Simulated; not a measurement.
## Ca(110): dipole of the cell against applied field, fitted and tested on a withheld row

System: Ca(110), 6 Ca in the cell. Cell as run: a = 5.580, b = 3.946, c = 27.864 Å, angles 90.0, 90.0, 90.0°, 6 atoms. From the study “How Ca(110) screens a field”.

Method: plane-wave DFT, PBE, built-in PAW; screening of a field by a metal slab. The program's warnings: xc potential rough in thin density. The atoms are held at bulk positions with the tabulated experimental lattice constant.

Results; the value marked ? is withheld:

```
applied field (V/Å)  dipole of the cell (e·Å)
               -0.1                         ?
              -0.03                   -0.0534
                  0                    0.0000
               0.03                    0.0534
                0.1                    0.1779
               0.15                    0.2670
```

Fit the rows given and predict the dipole of the cell at applied field = -0.1 V/Å.

**Law.** In a weak field the induced dipole is proportional to the field, so the points should lie on a straight line whose intercept is the permanent dipole. In symbols, p = c0 + c1 F, with dipole of the cell in e·Å.

**Fit.** Least squares on 5 rows: the means are 0.05 for F and 0.08898 for the value; the sums about the means are Sxx = 0.0218 and Sxy = 0.038799. So c1 = Sxy/Sxx = 1.77977 and c0 = 0.08898 − c1 × 0.05 = -8.5321e-6.

```
applied field (V/Å)  computed       fit  computed − fit
              -0.03   -0.0534  -0.05340         0.00000
                  0    0.0000  -0.00001         0.00001
               0.03    0.0534   0.05338         0.00002
                0.1    0.1779   0.17797        -0.00007
               0.15    0.2670   0.26696         0.00004
```

The slope, 1.78 e Å²/V, is the response of the cell; times 14.40 eV Å it is a polarisability volume α of 25.6 Å³. Over the cell's area of 22.02 Å², 4πα/A = 14.6 Å, which in a slab model is d (1 − 1/ε).

**Prediction.** At applied field = -0.1 V/Å the law predicts -0.17799 e·Å. The computed value is -0.1779 e·Å, 0.00009 above the prediction (under 0.1 % of it). The row lies beyond the fitted rows, so this is an extrapolation. The miss is 2.3 times the rms residual of the fit, 0.00004.

Wall times in the study that this comes from, which may hold more runs than are used here (SCF, PBE, Ca, 6 atoms, k-mesh 10×14×1, cutoff 420 eV): 6 runs, 3 to 3.2 min each, on 2 threads of Arm Neoverse N1, shared host.

[Logs are printed without paths, hosts, clocks, repeated set-up lines and the standing remarks that a program may print on its own settings, such as how far it seeks lower states.]

[Hosts, paths, dates, database ids (printed as entryN), source tags and the programs' standing remarks are cut or masked in the printed files.]

[Maps of the electrostatic potential energy from the program leave out the sawtooth potential of an applied field or a dipole correction, so their vacuum need not be flat; planar profiles and work functions include it.]
